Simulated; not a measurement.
# Simulated STM of Nb(321)

Wanted: filled- and empty-state images of Nb(321).

Program: an electronic-structure code. Level of theory: plane-wave DFT, PBE-D3(BJ), built-in PAW, in the first sound run; inputs show where later runs differ. Results are calculated unless marked as measured.

## 1. The structure

The cell holds 11 atoms: 11 Nb. Cell: a = 2.858 Å, b = 7.192 Å, c = 25.820 Å, α = 90.0°, β = 90.0°, γ = 97.6°. Vacuum lies along c.

As a file:

```cif
data_structure
_symmetry_space_group_name_H-M 'P 1'
_symmetry_Int_Tables_number 1
_cell_length_a 2.8579
_cell_length_b 7.1922
_cell_length_c 25.8196
_cell_angle_alpha 90.000
_cell_angle_beta 90.000
_cell_angle_gamma 97.611
_cell_volume 526.03
loop_
_atom_site_label
_atom_site_type_symbol
_atom_site_fract_x
_atom_site_fract_y
_atom_site_fract_z
_atom_site_occupancy
Nb1 Nb 0.64286 0.92857 0.32921 1
Nb2 Nb 0.85714 0.57143 0.36337 1
Nb3 Nb 0.07143 0.21429 0.39752 1
Nb4 Nb 0.28571 0.85714 0.43168 1
Nb5 Nb 0.50000 0.50000 0.46584 1
Nb6 Nb 0.71429 0.14286 0.50000 1
Nb7 Nb 0.92857 0.78571 0.53416 1
Nb8 Nb 0.14286 0.42857 0.56832 1
Nb9 Nb 0.35714 0.07143 0.60248 1
Nb10 Nb 0.57143 0.71429 0.63663 1
Nb11 Nb 0.78571 0.35714 0.67079 1
```

## 2. Relaxing the slab

The structure is relaxed first, because levels and dipoles at a surface follow the positions of the outer atoms.

File input.yaml:

```yaml
crystal:
  lattice:
    - [2.85788383, 0.0, 0.0]
    - [-0.95262794, 7.12881477, 0.0]
    - [0.0, 0.0, 25.8196209831]
  atoms:
    - { symbol: Nb, position: [0.64285714, 0.92857143, 0.3292070014] }
    - { symbol: Nb, position: [0.85714286, 0.57142857, 0.3633656011] }
    - { symbol: Nb, position: [0.07142857, 0.21428571, 0.3975242008] }
    - { symbol: Nb, position: [0.28571429, 0.85714286, 0.4316828005] }
    - { symbol: Nb, position: [0.5, 0.5, 0.4658414003] }
    - { symbol: Nb, position: [0.71428571, 0.14285714, 0.5] }
    - { symbol: Nb, position: [0.92857143, 0.78571429, 0.5341585997] }
    - { symbol: Nb, position: [0.14285714, 0.42857143, 0.5683171995] }
    - { symbol: Nb, position: [0.35714286, 0.07142857, 0.6024757992] }
    - { symbol: Nb, position: [0.57142857, 0.71428571, 0.6366343989] }
    - { symbol: Nb, position: [0.78571429, 0.35714286, 0.6707929986] }
kpoints:
  mp_grid: { grid: [10, 4, 1] }
hamiltonian:
  xc: pbe
  dispersion: d3bj
scf:
  occupations: { method: fermi_dirac, width: 0.1 }
  convergence: { dr2_threshold: 1.0e-08 }
efield:
  axis: 3
  dipole_correction: true
  ramp_position: 0.97
  ramp_width: 0.06
relax:
  f_tol: 0.015
  max_steps: 90
  constraints: [{ sites: [0, 1, 2] }]
output:
  write_potential: true
  write_density: true
  volumetric_format: npy
```

On the command line:

```bash
$ dft run input.yaml --threads 4 --pin off --max-ram 6144MiB --backend cpu --events-out ev --progress --plain --runs-dir out
```

Numbers of over 12 decimals in the logs are rounded to 6 here.

Output:

```text
Engine: dft, x86_64-unknown-linux-gnu
Pseudopotentials: kind: paw
Pseudopotential: Nb, paw, valence charge 13, recommended cutoff 420 eV (normal), Nb.paw
Functional definition: PBE
  parameter kappa = 0.804
  parameter beta = 0.066725
  exchange = pbe_x(kappa = kappa, mu = beta*pi^2/3)
  correlation = pbe_c(beta = beta)
Crystal: 11 atoms, lattice volume = 526.032 Å³
Basis set: ecut = 420 eV, 10283 PW (Γ), exchange–correlation on 40×100×360 points (8 copies of the dense FFT grid, shifted against one another)
Bands: 86, of which v1, the nominal top of the filled ones, is band 72 counted from 1 (71 counted from 0)
Symmetry: 1 space group operations
k-points: 22 of 40 (time reversal used)
Non-local potential: Nb, projectors of the file, l = 0: 3, l = 1: 2, l = 2: 2, l = 3: 1
PAW form: soft (Blöchl's): semilocal exchange-correlation on the pseudo side does not see the compensation charge
PAW one-centre angular grid: Nb, 590 points (default); XC on 64 Gauss nodes
Initial density: superposition of atomic densities (neutral atoms: chi_scale 0, normalization atom), corrected by the library's trained network
Initial wavefunctions: pseudopotential atomic-orbital guess
Functional: x = pbe(κ = 0.804, μ = 0.219515), c = pbe(β = 0.066725)
SCF iter   1: F=—  HF=-50075.413980 eV  |F-HF|=—  |Δ(HF+E_count)|=         —  Δρ=8.96e-3  dr2=8.19e0  ethr=1.77e-3  p=-0.000 e·Å  D=-5.30e-10 V/Å  ΔV_dip=0.00 eV  dr2_dipole=3.97e-11  V_vac-E_F(+/−)=4.33/4.33 eV  ⟨swp⟩=10.0  Hψ=8946  notcnv=0  defer=1
efield: sawtooth ramp at fractional position 0.9700 (set: `efield.ramp_position`, or a place that a band, a saddle search or an elastic batch's reference lends), width 0.0600; the density the first Hamiltonian is built on has a dipole p = -0.000 e·Å; the dipole correction subtracts the counter field D = -5.30e-10 V/Å, which shifts the + side's vacuum level by +0.00 eV against the − side's; the planar-averaged density in the ramp window peaks in size at 1.9e-5 e/Å³
preconditioner: auto → LDOS  [metal: Δε(μ)=0.016 eV  Ē_g=3.091 eV  σ=0.100 eV  W_gap=0.04  n_scr=74 (ndim 8)  ℏωp=12.0 eV  f_vac=0.539  D(μ)=14.02/eV (n_scr^D=74)  β→1.0]
SCF iter   2: F=—  HF=-50075.206123 eV  |F-HF|=—  |Δ(HF+E_count)|=   2.08e-1  Δρ=2.96e-3  dr2=3.93e-1  ethr=1.77e-3  p=0.000 e·Å  D=2.12e-5 V/Å  ΔV_dip=-0.00 eV  dr2_dipole=2.87e-6  V_vac-E_F(+/−)=3.84/3.84 eV  ⟨swp⟩=3.4  Hψ=2433  notcnv=0
SCF iter   3: F=—  HF=-50075.198345 eV  |F-HF|=—  |Δ(HF+E_count)|=   7.78e-3  Δρ=6.36e-4  dr2=1.41e-2  ethr=2.75e-4  p=-0.000 e·Å  D=-1.91e-5 V/Å  ΔV_dip=0.00 eV  dr2_dipole=1.03e-7  V_vac-E_F(+/−)=3.92/3.92 eV  ⟨swp⟩=1.7  Hψ=1982  notcnv=0
SCF iter   4: F=—  HF=-50075.198637 eV  |F-HF|=—  |Δ(HF+E_count)|=   2.92e-4  Δρ=1.59e-4  dr2=2.07e-4  ethr=9.89e-6  p=0.000 e·Å  D=6.03e-6 V/Å  ΔV_dip=-0.00 eV  dr2_dipole=6.44e-8  V_vac-E_F(+/−)=3.88/3.89 eV  ⟨swp⟩=2.1  Hψ=2446  notcnv=0
SCF iter   5: F=—  HF=-50075.198673 eV  |F-HF|=—  |Δ(HF+E_count)|=   3.59e-5  Δρ=5.48e-5  dr2=4.84e-5  ethr=1.45e-7  p=-0.000 e·Å  D=-3.06e-6 V/Å  ΔV_dip=0.00 eV  dr2_dipole=1.21e-8  V_vac-E_F(+/−)=3.88/3.88 eV  ⟨swp⟩=3.4  Hψ=3777  notcnv=0
SCF iter   6: F=—  HF=-50075.198671 eV  |F-HF|=—  |Δ(HF+E_count)|=   2.10e-6  Δρ=2.00e-5  dr2=8.33e-6  ethr=3.38e-8  p=0.000 e·Å  D=2.84e-7 V/Å  ΔV_dip=-0.00 eV  dr2_dipole=9.75e-11  V_vac-E_F(+/−)=3.88/3.88 eV  ⟨swp⟩=2.6  Hψ=3362  notcnv=0
SCF iter   7: F=—  HF=-50075.198663 eV  |F-HF|=—  |Δ(HF+E_count)|=   8.49e-6  Δρ=4.72e-6  dr2=3.53e-7  ethr=5.83e-9  p=-0.000 e·Å  D=-7.16e-8 V/Å  ΔV_dip=0.00 eV  dr2_dipole=1.93e-11  V_vac-E_F(+/−)=3.88/3.88 eV  ⟨swp⟩=2.0  Hψ=2330  notcnv=0
SCF iter   8: F=—  HF=-50075.198663 eV  |F-HF|=—  |Δ(HF+E_count)|=   2.62e-7  Δρ=1.59e-6  dr2=2.43e-8  ethr=2.47e-10  p=0.000 e·Å  D=2.11e-8 V/Å  ΔV_dip=-0.00 eV  dr2_dipole=1.05e-12  V_vac-E_F(+/−)=3.88/3.88 eV  ⟨swp⟩=2.5  Hψ=3091  notcnv=0
SCF iter   9: F=-50075.198663 eV  HF=-50075.198663 eV  |F-HF|=4.08e-9  |Δ(HF+E_count)|=   3.87e-8  Δρ=5.44e-7  dr2=3.96e-9  ethr=6.99e-12  p=-0.000 e·Å  D=-4.63e-8 V/Å  ΔV_dip=0.00 eV  dr2_dipole=4.94e-14  V_vac-E_F(+/−)=3.88/3.88 eV  ⟨swp⟩=10.4  Hψ=13504  notcnv=0
SCF 1 converged in 9 iterations: F = -50075.198663 eV  dr2 = 3.96e-9
  greatest PAW one-centre occupation: 0.998 electrons in one spin orbital (limit 2), on the Nb atom at site 5 (counted from 0), in its partial waves of l = 0
relax step   1: F+E_penalty+E_count = -50075.19866307 eV  Δ(F+E_penalty+E_count) = +0.000e0 eV  max|allowed force component| = 1.352e0 eV/Å  Δτ_max = 0.0000 Å  (9 SCF iters, accepted)
Initial density: handed on by an earlier stage of this run
Initial wavefunctions: those handed on with the density
iter 1 solved again at ethr=6.26e-4 eV; its pass at ethr=3.10e-3 eV (dr2=8.95e-1 eV) is discarded
SCF iter   1: F=—  HF=-50075.464062 eV  |F-HF|=—  |Δ(HF+E_count)|=         —  Δρ=7.56e-3  dr2=1.05e0  ethr=6.26e-4  p=-0.000 e·Å  D=-7.18e-8 V/Å  ΔV_dip=0.00 eV  dr2_dipole=2.70e-2  V_vac-E_F(+/−)=3.90/3.90 eV  ⟨swp⟩=1.4  Hψ=6007  notcnv=0
efield: sawtooth ramp at fractional position 0.9700 (set: `efield.ramp_position`, or a place that a band, a saddle search or an elastic batch's reference lends), width 0.0600; the density the first Hamiltonian is built on has a dipole p = -0.000 e·Å; the dipole correction subtracts the counter field D = -7.18e-8 V/Å, which shifts the + side's vacuum level by +0.00 eV against the − side's; the planar-averaged density in the ramp window peaks in size at 1.3e-6 e/Å³
eigensolver tolerance schedule calibrated: the retry pair's looser diagonalisation under-reported the residual by θ = 0.15 (0.21/decade); ethr = c·dr2/N_el runs at the constant in force after the calibration composes with the one it found (an armed cap, an earlier calibration), c = 2.2e-2
preconditioner: auto → LDOS  [metal: Δε(μ)=0.002 eV  Ē_g=3.083 eV  σ=0.100 eV  W_gap=0.00  n_scr=74 (ndim 8)  ℏωp=12.0 eV  f_vac=0.545  D(μ)=15.42/eV (n_scr^D=94)  β→1.0]
SCF iter   2: F=—  HF=-50075.398656 eV  |F-HF|=—  |Δ(HF+E_count)|=   6.54e-2  Δρ=2.96e-3  dr2=1.40e-1  ethr=1.62e-4  p=-0.001 e·Å  D=-5.13e-4 V/Å  ΔV_dip=0.01 eV  dr2_dipole=1.70e-3  V_vac-E_F(+/−)=3.90/3.89 eV  ⟨swp⟩=3.4  Hψ=4322  notcnv=0
SCF iter   3: F=—  HF=-50075.387708 eV  |F-HF|=—  |Δ(HF+E_count)|=   1.09e-2  Δρ=1.30e-3  dr2=3.15e-2  ethr=2.16e-5  p=-0.009 e·Å  D=-3.10e-3 V/Å  ΔV_dip=0.08 eV  dr2_dipole=8.22e-5  V_vac-E_F(+/−)=3.98/3.90 eV  ⟨swp⟩=3.0  Hψ=4119  notcnv=0
[...]
relax step   3: F+E_penalty+E_count = -50075.46955457 eV  Δ(F+E_penalty+E_count) = -8.666e-2 eV  max|allowed force component| = 1.762e-1 eV/Å  Δτ_max = 0.1923 Å  (10 SCF iters, accepted)
[...]
relax step   4: F+E_penalty+E_count = -50075.46944658 eV  Δ(F+E_penalty+E_count) = +1.080e-4 eV  max|allowed force component| = 1.689e-1 eV/Å  Δτ_max = 0.1976 Å  (10 SCF iters, rejected (line search))
[...]
relax step   5: F+E_penalty+E_count = -50075.48078258 eV  Δ(F+E_penalty+E_count) = -1.123e-2 eV  max|allowed force component| = 3.216e-2 eV/Å  Δτ_max = 0.0680 Å  (9 SCF iters, accepted)
[...]
relax step   6: F+E_penalty+E_count = -50075.48148262 eV  Δ(F+E_penalty+E_count) = -7.000e-4 eV  max|allowed force component| = 1.867e-2 eV/Å  Δτ_max = 0.0245 Å  (7 SCF iters, accepted)
[...]
relax step   7: F+E_penalty+E_count = -50075.48142957 eV  Δ(F+E_penalty+E_count) = +5.305e-5 eV  max|allowed force component| = 2.759e-2 eV/Å  Δτ_max = 0.0200 Å  (7 SCF iters, rejected (line search))
SCF iter   1: F=—  HF=-50075.482043 eV  |F-HF|=—  |Δ(HF+E_count)|=         —  Δρ=5.37e-4  dr2=4.55e-3  ethr=2.75e-5  p=-0.016 e·Å  D=-5.54e-3 V/Å  ΔV_dip=0.14 eV  dr2_dipole=6.36e-4  V_vac-E_F(+/−)=4.03/3.88 eV  ⟨swp⟩=2.0  Hψ=3175  notcnv=0
efield: sawtooth ramp at fractional position 0.9700 (set: `efield.ramp_position`, or a place that a band, a saddle search or an elastic batch's reference lends), width 0.0600; the density the first Hamiltonian is built on has a dipole p = -0.016 e·Å; the dipole correction subtracts the counter field D = -5.54e-3 V/Å, which shifts the + side's vacuum level by +0.14 eV against the − side's; the planar-averaged density in the ramp window peaks in size at 6.3e-7 e/Å³
preconditioner: auto → LDOS  [metal: Δε(μ)=0.009 eV  Ē_g=3.143 eV  σ=0.100 eV  W_gap=0.02  n_scr=74 (ndim 8)  ℏωp=12.0 eV  f_vac=0.552  D(μ)=14.79/eV (n_scr^D=80)  β→1.0]
SCF iter   2: F=—  HF=-50075.481737 eV  |F-HF|=—  |Δ(HF+E_count)|=   3.05e-4  Δρ=1.77e-4  dr2=2.58e-4  ethr=3.18e-6  p=-0.017 e·Å  D=-5.71e-3 V/Å  ΔV_dip=0.15 eV  dr2_dipole=4.89e-7  V_vac-E_F(+/−)=4.03/3.88 eV  ⟨swp⟩=2.5  Hψ=3136  notcnv=0
SCF iter   3: F=—  HF=-50075.481730 eV  |F-HF|=—  |Δ(HF+E_count)|=   7.37e-6  Δρ=8.15e-5  dr2=1.01e-4  ethr=1.80e-7  p=-0.016 e·Å  D=-5.63e-3 V/Å  ΔV_dip=0.15 eV  dr2_dipole=5.80e-6  V_vac-E_F(+/−)=4.03/3.88 eV  ⟨swp⟩=3.0  Hψ=3575  notcnv=0
SCF iter   4: F=—  HF=-50075.481720 eV  |F-HF|=—  |Δ(HF+E_count)|=   1.02e-5  Δρ=2.98e-5  dr2=8.92e-6  ethr=7.04e-8  p=-0.016 e·Å  D=-5.63e-3 V/Å  ΔV_dip=0.15 eV  dr2_dipole=4.21e-7  V_vac-E_F(+/−)=4.03/3.88 eV  ⟨swp⟩=2.0  Hψ=2590  notcnv=0
SCF iter   5: F=—  HF=-50075.481699 eV  |F-HF|=—  |Δ(HF+E_count)|=   2.05e-5  Δρ=7.15e-6  dr2=9.16e-7  ethr=6.24e-9  p=-0.016 e·Å  D=-5.63e-3 V/Å  ΔV_dip=0.15 eV  dr2_dipole=3.17e-8  V_vac-E_F(+/−)=4.03/3.88 eV  ⟨swp⟩=2.0  Hψ=3327  notcnv=0
SCF iter   6: F=—  HF=-50075.481699 eV  |F-HF|=—  |Δ(HF+E_count)|=   1.44e-7  Δρ=2.01e-6  dr2=4.24e-8  ethr=6.41e-10  p=-0.016 e·Å  D=-5.63e-3 V/Å  ΔV_dip=0.15 eV  dr2_dipole=8.07e-10  V_vac-E_F(+/−)=4.03/3.88 eV  ⟨swp⟩=2.0  Hψ=2338  notcnv=0
SCF iter   7: F=-50075.481700 eV  HF=-50075.481700 eV  |F-HF|=2.90e-9  |Δ(HF+E_count)|=   3.10e-8  Δρ=5.44e-7  dr2=3.88e-9  ethr=6.99e-12  p=-0.016 e·Å  D=-5.62e-3 V/Å  ΔV_dip=0.15 eV  dr2_dipole=6.16e-10  V_vac-E_F(+/−)=4.03/3.88 eV  ⟨swp⟩=10.3  Hψ=13822  notcnv=0
SCF 8 converged in 7 iterations: F = -50075.481700 eV  dr2 = 3.88e-9
relax step   8: F+E_penalty+E_count = -50075.48169951 eV  Δ(F+E_penalty+E_count) = -2.169e-4 eV  max|allowed force component| = 6.054e-3 eV/Å  Δτ_max = 0.0098 Å  (7 SCF iters, accepted)
NSCF: frozen V_eff on 22 k-points
the band table was solved once a step of the walk had ended and its energy, with any forces and stress, was formed, with the checks that follow a solve (8649 applications of the Hamiltonian). They found nothing against the state; the energy, forces and stress were not computed again (output.eigenvalues in the input reference)
WARN: The output density's exchange-correlation potential varies sharply where the density is thin. Do not read a vacuum level from v_tot or v_xc, or from such a field of the output density. On a cell that repeats whose density bears no net charge and no dipole along the vacuum's axis use v_es (v_loc + v_h of the components); under efield.dipole_correction with no amplitude use v_es + v_field, which holds any externa [...]
SCF converged after 7 iterations
Free energy (F): -50075.481700 eV
Harris-Foulkes:  -50075.481700 eV  (|F-HF|=2.90e-9)
Internal energy: -50074.997775 eV  (E = F + TS)
E sigma→0 (E₀):  -50075.239737 eV
Entropy (-TS):   -0.483924 eV (-43.993 meV/atom)
Fermi energy:    4.372827 eV
Dipole field:    D = -0.005602 V/Å  (p = -0.016285 e·Å, saw-weighted, corrected)
Work function:   Φ+ = 4.0298 eV   Φ− = 3.8852 eV
Levels:          The Fermi level and band energies are counted from a zero that moves with the ramp; work functions are not
--- Per-component energies (eV) ---
  E_band       = -2675.685535
  E_kinetic    = 4341.714817
  E_local      = -165454.133767  (includes V_loc(G=0)·N_el)
  E_nonlocal   = 1326.837336
  E_hartree    = 80316.732235
  E_xc         = -1926.377001
  E_vxc        = -2336.242943  (∫ρ·V_xc dr)
  E_paw        = -33809.678264  (= ΣΔE_a)
  E_vpaw       = -1187.219453  (= ΣTr[D̂ρ^β])
  E_aug_tail   = 0.000075  (compensation charges beyond the density's cutoff)
  E_efield     = 0.000046  (sawtooth field / dipole correction)
  E_vefield    = -0.098029  (∫n·V_field dr)
  E_ewald      = 65136.009191
  E_disp       = -6.102443  (pairwise vdW)
  E_smearing   = -0.483924  (= −TS)
  E_closure    = -0.000000  (closes the sum)
  Σ components = -50075.481700   (vs F -50075.481700, Δ=0.00e0)
--- Forces (eV/Å), atoms counted from 1 ---
  atom   1  Nb    -0.01632973    -0.22037659     0.98110516
  atom   2  Nb     0.06091479     0.29278755    -0.34079228
  atom   3  Nb    -0.05102664    -0.07341264    -0.63634466
  atom   4  Nb     0.00263289    -0.00150981     0.00090576
  atom   5  Nb    -0.00003533    -0.00214507    -0.00310854
  atom   6  Nb     0.00271804     0.00466599    -0.00564643
  atom   7  Nb    -0.00355569     0.00152960     0.00176582
  atom   8  Nb    -0.00186343    -0.00605378     0.00546998
  atom   9  Nb     0.00103387     0.00231218    -0.00047137
  atom  10  Nb     0.00407983     0.00215288    -0.00113206
  atom  11  Nb     0.00142270     0.00004670    -0.00176644
  max |Σ_I F_I| component: 1.51e-5 eV/Å
--- Band table (eV; the first three rows and the last of 22) ---
  k-point 0: bands = [... 68 lower, 4.1840, 4.2941, 4.3212, 4.4576, 4.4958, 4.5702, 4.7462, 4.9623, ... 10 higher]
  k-point 1: bands = [... 68 lower, 3.9808, 4.2235, 4.3053, 4.4183, 4.4991, 4.6519, 4.7022, 4.9318, ... 10 higher]
  k-point 2: bands = [... 68 lower, 4.0474, 4.1993, 4.2375, 4.2661, 4.4209, 4.4936, 4.8922, 5.1229, ... 10 higher]
  k-point 21: bands = [... 68 lower, 4.0588, 4.1982, 4.5066, 4.5897, 4.9628, 5.1134, 5.5562, 5.6579, ... 10 higher]
--- Relaxed structure (8 steps of the walk, 6 accepted, 0 SCFs on fresh bases) ---
  F+E_penalty+E_count = -50075.48169951 eV   max|allowed force component| = 6.054e-3 eV/Å
  atoms:
    - { symbol: Nb, position: [0.64285714, 0.928571, 0.3292070014] }
    - { symbol: Nb, position: [0.857143, 0.57142857, 0.363366] }
    - { symbol: Nb, position: [0.07142857, 0.21428571, 0.3975242008] }
    - { symbol: Nb, position: [0.292019, 0.857479, 0.426714] }
    - { symbol: Nb, position: [0.498750, 0.500078, 0.461799] }
    - { symbol: Nb, position: [0.722599, 0.140839, 0.496195] }
    - { symbol: Nb, position: [0.950496, 0.790177, 0.529526] }
    - { symbol: Nb, position: [0.157277, 0.432834, 0.561285] }
    - { symbol: Nb, position: [0.382993, 0.072298, 0.597268] }
    - { symbol: Nb, position: [0.596725, 0.712599, 0.629394] }
    - { symbol: Nb, position: [0.811060, 0.372131, 0.655539] }
```

It took 2.2 min on 4 threads of Intel Xeon Platinum 8375C at 2.90GHz (Ice Lake), shared host; peak memory 1.6 GiB.

Relaxation path:

```csv
step,energy less that of the first step (eV),largest force component (eV/Å)
1,0.0000,1.3522
2,-0.1842,0.5966
3,-0.2709,0.1762
4,-0.2708,0.1689
5,-0.2821,0.0322
6,-0.2828,0.0187
7,-0.2828,0.0276
8,-0.2830,0.0061
```

Relaxation steps 4, 7 were tried and not accepted.

The atoms that moved most (Å):

```
atom      dx      dy      dz  length
Nb11   0.058   0.107  -0.394   0.412
Nb10   0.074  -0.012  -0.187   0.201
 Nb8   0.037   0.030  -0.182   0.188
 Nb9   0.073   0.006  -0.134   0.153
 Nb7   0.058   0.032  -0.120   0.137
 Nb4   0.018   0.002  -0.128   0.130
 Nb5  -0.004   0.001  -0.104   0.104
 Nb6   0.026  -0.014  -0.098   0.103
```

Numbers from this step:

```
energy at zero smearing        : -50075.2397 eV
work function, upper face      : 4.030 eV
work function, lower face      : 3.885 eV
dipole along the normal        : -0.01629 e·Å
step between the vacuum levels : 0.1446 eV
```

The relaxation took 8 steps and lowered the energy by 0.28 eV; the largest force on the free atoms ends at 0.0061 eV/Å.

The work function of the upper face is 4.03 eV.

[end of part 1 of 4]

[Logs are printed without paths, hosts, clocks, repeated set-up lines and the standing remarks that a program may print on its own settings, such as how far it seeks lower states.]

[Hosts, paths, dates, database ids (printed as entryN), source tags and the programs' standing remarks are cut or masked in the printed files.]
